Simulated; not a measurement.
# Transmission past a defect: (2,2) SiC nanotube, vacancy of one C, part 5 of 5

Wanted: the relaxed defect and the transmission past it, beside the channels of the perfect wire.

DFT PBE, plane waves, PAW; relaxation of a wire's period (the session's first sound run).

So far. Step 3 (The wire at its relaxed period): At the computed energy nearest the Fermi level there are 0 channels a spin, and the thermal average gives 8.4e-13 G₀; the gap is 1.51 eV. Step 4 (Relaxation of the scattering region): The largest force component on a free atom ends at 0.058 eV/Å, under the limit of 0.06.  8 atoms of the wire itself, hydrogen apart, moved by over 0.45 Å, up to 1.24 Å.

**5. Transmission (continued)**

Level of this step: DFT PBE, plane waves, PAW; transmission of a junction in a wire.

Valence density in the ca plane at fractional y = 0.461, with atoms of Si and C within 0.2 Å of it. It is the smooth field of the valence electrons, not physical close to the nuclei.

Ten even steps from '0' (0.0 e/Å³) to '9' (1.8 e/Å³), each cell a mean:
```
00000000000000000000000000000000000000000000
00000000000000000000000000000000000000000000
00000000000000000000000000000000000100000000
00000000000000000000000000000000012211000000
00000000000000000000000000000000112121000000
00122210000122210001122110000001121012100000
12368742112478632112577531111123331123322111
12599963213699952123799842112467742235875321
12478752112578742123588632113589831126997421
11234321111234321111234321112478521013785311
01111111001111111011111111001234210002342110
00011100000011100000011100000122100001221100
11100011111000011111000011111111100001121111
11111111111111111111111111111233211112333211
11222222111222221112222221123466431123676421
01333332002333331002333321024678642135887531
12233332112333332112333321123455532124554321
11111111111111111111111111111122221112221111
00000000000000000000000000000000000000000000
00000000000000000000000000000000000000000000
00000000000000000000000000000000000000000000
00000000000000000000000000000000000000000000
00000000000000000000000000000000000000000000
00000000000000000000000000000000000000000000
```
Columns run along c (16.0 Å, from fractional 0.00 to 0.56 of the cell), rows up along a (10.2 Å). Atoms in or near the plane, at fractional coordinates: Si at (0.00, 0.35), C at (0.06, 0.68), Si at (0.11, 0.35), C at (0.17, 0.68), Si at (0.22, 0.35), C at (0.28, 0.68), Si at (0.33, 0.35), Si at (0.44, 0.76), C at (0.49, 0.64), Si at (0.56, 0.35).

The conductance is 1.7e-13 G₀, with 0 channels a spin open in the lead. The lead's Hamiltonian steps by 5.5 meV, which the program lets pass, though it counts in the error estimate. The largest term of the program's error estimate is 40 %.

**6. The same system on other settings: output.transmission.reduced_basis = false**

This step: DFT PBE, plane waves, PAW; channels and complex bands of a perfect wire; changed: output.transmission.reduced_basis = false.

System of this step: (2,2) SiC nanotube. The cell holds 8 atoms: 4 Si and 4 C. Cell: a = 10.219 Å, b = 10.219 Å, c = 3.160 Å, α = 90.0°, β = 90.0°, γ = 90.0°. Vacuum lies along a and b. The structure's axis is c.

The atoms of the run on the perfect lead are kept and the input is varied, to see whether the result depends on it.

Input file input.yaml:

```yaml
crystal:
  lattice:
    - [10.219, 0.0, 0.0]
    - [0.0, 10.219, 0.0]
    - [0.0, 0.0, 3.1597465209]
  atoms:
    - { symbol: Si, position: [0.347179671, 0.460975249, 0.0] }
    - { symbol: C, position: [0.456784494, 0.321536006, 0.0] }
    - { symbol: C, position: [0.543181078, 0.678429566, 0.0] }
    - { symbol: Si, position: [0.6527859, 0.538990323, 0.0] }
    - { symbol: C, position: [0.321536006, 0.543181078, 0.5] }
    - { symbol: Si, position: [0.460975249, 0.6527859, 0.5] }
    - { symbol: Si, position: [0.538990323, 0.347179671, 0.5] }
    - { symbol: C, position: [0.678429566, 0.456784494, 0.5] }
kpoints:
  mp_grid: { grid: [1, 1, 26] }
scf:
  occupations: { method: fermi_dirac, width: 0.05 }
hamiltonian:
  xc: pbe
output:
  transmission:
    e_range: [-1.26, 1.26]
    de: 0.035
    kmesh: [1, 1]
    reduced_basis: false
    leads: [[0, 0]]
basis:
  ecutwfc: "350 eV"
```

The run is started by

```
$ dft run input.yaml --threads 4 --pin off --max-ram 16384MiB --backend cpu --events-out ev --progress --plain --runs-dir out
```

Numbers of over 12 decimals in the logs are rounded to 6 here.

Log:

```text
[...]
Crystal: 8 atoms, lattice volume = 329.966 Å³
Basis set: ecut = 350 eV, 4921 PW (Γ)
Bands: 24, of which v1, the nominal top of the filled ones, is band 16 counted from 1 (15 counted from 0)
Symmetry: 8 space group operations
[...]
k-points: 14 of 26
[...]
SCF iter   1: F=—  HF=-3540.882511 eV  |F-HF|=—  |Δ(HF+E_count)|=         —  Δρ=3.32e-3  dr2=2.73e-2  ethr=1.77e-3  ⟨swp⟩=9.9  Hψ=2494  notcnv=0
[...]
SCF iter   7: F=-3540.885242 eV  HF=-3540.885242 eV  |F-HF|=1.65e-8  |Δ(HF+E_count)|=   2.05e-7  Δρ=2.67e-6  dr2=2.40e-8  ethr=3.13e-10  ⟨swp⟩=10.9  Hψ=1729  notcnv=0
SCF 1 converged in 7 iterations: F = -3540.885242 eV  dr2 = 2.40e-8
[...]
transmission: 4 of 4 steps passed
Second SCF, for the conductance: iteration 1, dr2 5.008e-8 eV
Second SCF, for the conductance: iteration 2, dr2 1.017e-8 eV
Second SCF, for the conductance: iteration 3, dr2 2.321e-9 eV
transmission: 4 of 4 steps passed
SCF converged after 7 iterations
Free energy (F): -3540.885242 eV
[...]
Internal energy: -3540.885242 eV  (E = F + TS)
E sigma→0 (E₀):  -3540.885242 eV
Entropy (-TS):   -0.000000 eV (-0.000 meV/atom)
Fermi energy:    -0.764153 eV
[...]
--- Band table (eV; the first three rows and the last of 14) ---
  k-point 0: bands = [... 12 lower, -3.1824, -3.0865, -2.6594, -2.1523, 0.4314, 1.7059, 1.9401, 1.9401, ... 4 higher]
  k-point 1: bands = [... 12 lower, -3.1515, -3.1515, -2.6657, -2.0879, 0.4510, 1.7988, 1.9686, 1.9686, ... 4 higher]
  k-point 2: bands = [... 12 lower, -3.0765, -3.0765, -2.6934, -1.9348, 0.5050, 2.0183, 2.0183, 2.0661, ... 4 higher]
  k-point 13: bands = [... 12 lower, -3.6691, -3.6691, -1.9860, -1.9860, -0.0103, -0.0103, 1.6772, 1.6772, ... 4 higher]
--- Transmission ---
  basis      : 761 plane waves across, 4 finite elements along
  points     : 1, standing for a mesh of 1 x 1
[...]
crystal 0  : Si4C4, at the sites [0, 0], period 3.1597 Å: whole cells are its period
[...]
filled         : 3.9 meV over the level at which it is neutral
    channels       : 0.000000e0 a spin
[...]
slowest decay  : 0.2792 /Å at (0.0000, 0.0000)
```

Elapsed: 14 min, on 4 threads of Arm Neoverse V1, shared host; peak memory 4.7 GiB; 53 min of CPU time.

This step gave:

| Item | Value |
| --- | --- |
| slowest decay in the lead at the energy nearest the Fermi level | 0.2792 Å⁻¹ |

Open channels of the lead, one spin against energy, zero at the Fermi level:

energy (eV), open channels of the lead, one spin and a bar:
```
    -1.26       4.00 ##############################
    -1.19       2.00 ###############
    -1.12       2.00 ###############
    -1.05       2.00 ###############
    -0.98       2.00 ###############
    -0.91       2.00 ###############
    -0.84       2.00 ###############
    -0.77       2.00 ###############
    -0.70       0.00 
    -0.63       0.00 
    -0.59       0.00 
    -0.53       0.00 
    -0.46       0.00 
    -0.39       0.00 
    -0.32       0.00 
    -0.24       0.00 
    -0.17       0.00 
    -0.10       0.00 
    -0.04       0.00 
     0.00       0.00 
     0.04       0.00 
     0.10       0.00 
     0.17       0.00 
     0.24       0.00 
     0.32       0.00 
     0.39       0.00 
     0.46       0.00 
     0.53       0.00 
     0.59       0.00 
     0.63       0.00 
     0.70       0.00 
     0.77       2.00 ###############
     0.84       2.00 ###############
     0.91       2.00 ###############
     0.98       2.00 ###############
     1.05       2.00 ###############
     1.12       2.00 ###############
     1.19       2.00 ###############
     1.26       3.00 ######################
```

It took 14 min against 3.9 min for the run it varies, and the conductance is 8.4e-13 G₀ against 8.4e-13 G₀.

The slowest decay in the lead at the energy nearest the Fermi level and band gap stay within 0.2 % plus 0.001 of the run it varies.

**7. Results**

```yaml
conductance_of_the_perfect_wire: 8.4e-13 G₀
conductance_vacancy_of_one_c: 1.7e-13 G₀
```

In words: Summed over the computed window, 49 % of the lead's open channels pass the defect. The undoped leads have a gap, so the conductance at their level is exponentially small; the transmission in the bands is what a gate or doping would reach. Transport is coherent and elastic here: the atoms are frozen, so scattering by vibrations plays no part. With vacancy of one C several atoms of the wire itself moved far in the relaxation, so the changed stretch between the held leads may scatter as well as the defect. The free region is short: held atoms still bear up to 1.0 eV/Å after a relaxation. One term of the program's error estimate for a conductance, of a junction or of the perfect wire, reaches 40 % in this session. A cutoff under the files' recommended one was taken to save time; its effect on T(E) was not tested here.

[Logs are printed without paths, hosts, clocks, repeated set-up lines and the standing remarks that a program may print on its own settings, such as how far it seeks lower states.]

[Hosts, paths, dates, database ids (printed as entryN), source tags and the programs' standing remarks are cut or masked in the printed files.]
